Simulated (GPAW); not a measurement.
# CO/Ti(0001): work function by functional and basis, part 2 of 2

Wanted: work functions and dipole of CO/Ti(0001), with the cost of each level.

GPAW 26.7.0; GPAW, PAW setups; slab in vacuum.

So far, upper work function (eV): step 3 (plane waves, PBE) 6.34; step 4 (revPBE) 6.19; step 5 (GPAW, PAW setups) 6.60; step 6 (RPBE) 6.19; step 8 (LDA) 6.69.

### 9. Real-space grid: mode = "fd"

A real-space grid is a second complete basis, so it checks the plane-wave result.

run.py reads:

```python
import json
import numpy as np
from ase import Atoms
from gpaw import GPAW

slab = Atoms(
    ['Ti', 'Ti', 'Ti', 'Ti', 'C', 'O'],
    positions=[
        [2.95000, 1.70318, 9.00000],
        [0.00000, 0.00000, 11.34230],
        [2.95000, 1.79403, 13.69042],
        [-0.00000, 0.31754, 15.95034],
        [1.47500, -0.36787, 17.50836],
        [1.47500, -0.42636, 18.68539]],
    cell=[[2.95, 0.0, 0.0], [1.475, 2.55477, 0.0], [0.0, 0.0, 28.02917]],
    pbc=[True, True, False])

slab.calc = GPAW(mode='fd', h=0.18, xc='PBE', kpts={'size': (12, 12, 1), 'gamma': True},
                 occupations={'name': 'fermi-dirac', 'width': 0.1}, nbands='160%',
                 convergence={'density': 1e-05}, maxiter=200,
                 poissonsolver={'dipolelayer': 'xy'},
                 symmetry={'tolerance': 1e-3}, txt='slab.txt')
result = {}
energy = slab.get_potential_energy()
fermi = slab.calc.get_fermi_level()
v = slab.calc.get_electrostatic_potential().mean((0, 1)) - fermi
n = slab.calc.get_pseudo_density().mean((0, 1))
L = slab.cell[2, 2]
z = np.arange(len(v)) * L / len(v)
low, high = slab.positions[:, 2].min(), slab.positions[:, 2].max()
below, above = np.interp([low - 6.8, high + 6.8], z, v)
slopes = [np.interp(x, z, np.gradient(v, z)) for x in (low - 6.8, high + 6.8)]
eps = np.array([[slab.calc.get_eigenvalues(k, s) for k in range(len(slab.calc.get_ibz_k_points()))]
                for s in range(slab.calc.get_number_of_spins())]) - fermi
top, bottom = eps[eps < 0].max(), eps[eps > 0].min()
dipole = slab.get_dipole_moment()[2]
print(f'energy {energy:.4f} eV, Fermi level {fermi:.4f} eV, dipole {dipole:.5f} e A')
print(f'potential 6.8 A off the faces, from the Fermi level: lower {below:.4f} eV, upper {above:.4f} eV')
print(f'slope of the potential there: lower {slopes[0]:.5f}, upper {slopes[1]:.5f} eV/A')
print(f'nearest levels on the mesh: {top:.4f} and {bottom:.4f} eV')
print('magnetic moment', round(slab.get_magnetic_moment(), 3))
result.update(energy=energy, fermi=fermi, dipole=dipole, below=below, above=above, slopes=slopes, edges=[top, bottom],
              z=z.tolist(), v=v.tolist(), n=n.tolist(), positions=slab.positions.tolist(),
              forces=slab.get_forces(apply_constraint=False).tolist(), moments=slab.get_magnetic_moments().tolist())
json.dump(result, open('result.json', 'w'))
```

The run is started by

```sh
$ OMP_NUM_THREADS=1 OPENBLAS_NUM_THREADS=1 python run.py
```

The log of the run:

```text
energy -41.5648 eV, Fermi level -5.3820 eV, dipole -0.08063 e A
potential 6.8 A off the faces, from the Fermi level: lower 4.4139 eV, upper 6.3500 eV
slope of the potential there: lower -0.00002, upper 0.00000 eV/A
nearest levels on the mesh: -0.0020 and 0.0034 eV
magnetic moment 0.0
```

Wall time 32 min (1 thread of Arm Neoverse V1, shared host); peak memory 1.8 GiB.

This step gave:

| Quantity | Value |
| --- | --- |
| dipole along the normal | -0.08063 e·Å |
| levels nearest the Fermi level on the mesh | -0.001982, 0.003418 eV from the Fermi level |
| upper work function | 6.350 eV |
| lower work function | 4.414 eV |

The electrostatic potential energy of an electron (without an applied field's), less the Fermi level, planar mean oscillates, so the rows of the table below give means over windows of 2.2 Å about each position, cut where the curve ends. Its maxima inside the range that stand out by 2 % of the span (Å: eV): 10.2: -0.184, 12.5: -0.367, 14.8: -0.727, 16.9: -3.38, 18.1: -1.16. Its minima: 9.0: -19.6, 11.3: -19.4, 13.7: -19.4, 16.0: -19.6, 17.5: -11.9, 18.7: -9.09.

The electrostatic potential energy of an electron (without an applied field's), less the Fermi level, planar mean by z; means over each step:

z (Å), electrostatic potential energy of an electron (without an applied field's), less the Fermi level, planar mean (eV) and a bar from the least value:
```
     1.10        4.4 ###########################
     3.30        4.4 ###########################
     5.50        4.4 ###########################
     7.70       -1.1 #################
     9.90       -7.8 #####
    12.10       -8.1 #####
    14.30       -8.7 ####
    16.50      -10.8 
    18.70       -1.8 ################
    20.90        6.3 ##############################
    23.10        6.3 ##############################
    25.30        6.3 ##############################
    27.50        6.3 ##############################
```

The upper face's work function is 6.350 eV, against 6.335 eV in the first plane-wave PBE run at this geometry.

### 10. The ladder

Times are for 1 thread of Arm Neoverse V1, shared host. Results by setting:

```
no.         run  upper work function (eV)  lower work function (eV)     time  memory (GiB)
  1          pw                     6.335                     4.415  9.7 min          0.43
  2      revPBE                     6.193                     4.317  9.6 min          0.43
  3  optPBE vdW                     6.600                     4.561   12 min          0.62
  4        RPBE                     6.190                     4.306   10 min          0.43
  5         LDA                     6.690                     4.594  8.2 min          0.43
  6          fd                     6.350                     4.414   32 min           1.8
```

### 11. Atomic orbitals

Atom-centred orbitals end a few angstrom from the surface, which tests how much the density's tail matters.

Changes to run.py since step 9:

```diff
@@ -17,4 +17,4 @@
 
-slab.calc = GPAW(mode='fd', h=0.18, xc='PBE', kpts={'size': (12, 12, 1), 'gamma': True},
-                 occupations={'name': 'fermi-dirac', 'width': 0.1}, nbands='160%',
+slab.calc = GPAW(mode='lcao', basis='dzp', h=0.18, xc='PBE', kpts={'size': (12, 12, 1), 'gamma': True},
+                 occupations={'name': 'fermi-dirac', 'width': 0.1}, nbands='120%',
                  convergence={'density': 1e-05}, maxiter=200,
```

The log of the run:

```text

```

The job ended after 14 min (1 thread; peak memory 0.46 GiB).

The run was cut off at its time limit.

### 12. Side by side

Results and costs are gathered.

This step: comparison of work functions, dipole and cost (GPAW 26.7.0).

Ladder, by row:

```
      step  code  work function, upper (eV)  work function, lower (eV)  dipole (e Å)  wall time (s)  peak memory (GiB)  threads
        pw  GPAW                      6.335                      4.415      -0.07969            581               0.43        1
    revPBE  GPAW                      6.193                      4.317      -0.07785          573.3               0.43        1
optPBE-vdW  GPAW                        6.6                      4.561      -0.08465            691               0.62        1
      RPBE  GPAW                       6.19                      4.306       -0.0782            606               0.43        1
       LDA  GPAW                       6.69                      4.594      -0.08702          493.2               0.43        1
        fd  GPAW                       6.35                      4.414      -0.08063           1939               1.84        1
```

### 13. A changed run

One more run, with changed settings.

This step: GPAW, PAW setups; slab in vacuum (GPAW 26.7.0).

Changes to run.py since step 11:

```diff
@@ -3,3 +3,3 @@
 from ase import Atoms
-from gpaw import GPAW
+from gpaw import GPAW, PW
 
@@ -17,5 +17,5 @@
 
-slab.calc = GPAW(mode='lcao', basis='dzp', h=0.18, xc='PBE', kpts={'size': (12, 12, 1), 'gamma': True},
-                 occupations={'name': 'fermi-dirac', 'width': 0.1}, nbands='120%',
-                 convergence={'density': 1e-05}, maxiter=200,
+slab.calc = GPAW(mode=PW(500), xc='pbe96', kpts={'size': (12, 12, 1), 'gamma': True},
+                 occupations={'name': 'fermi-dirac', 'width': 0.1}, nbands='160%',
+                 convergence={'density': 1e-05}, maxiter=100,
                  poissonsolver={'dipolelayer': 'xy'},
```

The log of the run:

```text
NameError: Unknown functional: pbe96.
```

Wall time 0.81 s (1 thread); peak memory 0.1 GiB.

The program refused the input before any cycle.

The program's message: “NameError: Unknown functional: pbe96.”

The change that led to it: xc = "pbe96".

### 14. What came out

* work function, upper and lower face: 6.335 and 4.415 eV
* dipole along the normal: -0.0797 e Å

**Reading.** With plane waves and PBE the work function is 6.34 eV on the upper face and 4.42 eV on the lower. The two faces differ by 1.9 eV, the step that the slab's dipole makes (e p/(ε0 A) gives 1.9 eV), so the dipole layer is needed. Over the sound runs of the table the upper face's work function spans 6.190 (RPBE) to 6.690 eV (LDA). The relaxation ended at its step limit with forces up to 0.33 eV/Å on free atoms, against a target of 0.03, so all later values belong to an unfinished geometry. At this geometry GPAW leaves forces of up to 0.33 eV/Å on free atoms, so it isn't GPAW's own minimum, and dipole and steps would shift on relaxing there. The cell of 7.54 Å² holds one CO, started on one chosen site; other sites and coverages weren't tried. The runs had no spin polarisation, so a magnetic state, which thin layers of d-metal atoms can have, wasn't tested. The in-plane lattice was kept as typed, which isn't the functional's own and leaves some strain; spin-orbit coupling and temperature are left out.

[Logs are printed without paths, hosts, clocks, repeated set-up lines and the standing remarks that a program may print on its own settings, such as how far it seeks lower states.]

[Hosts, paths, dates, database ids (printed as entryN), source tags and the programs' standing remarks are cut or masked in the printed files.]
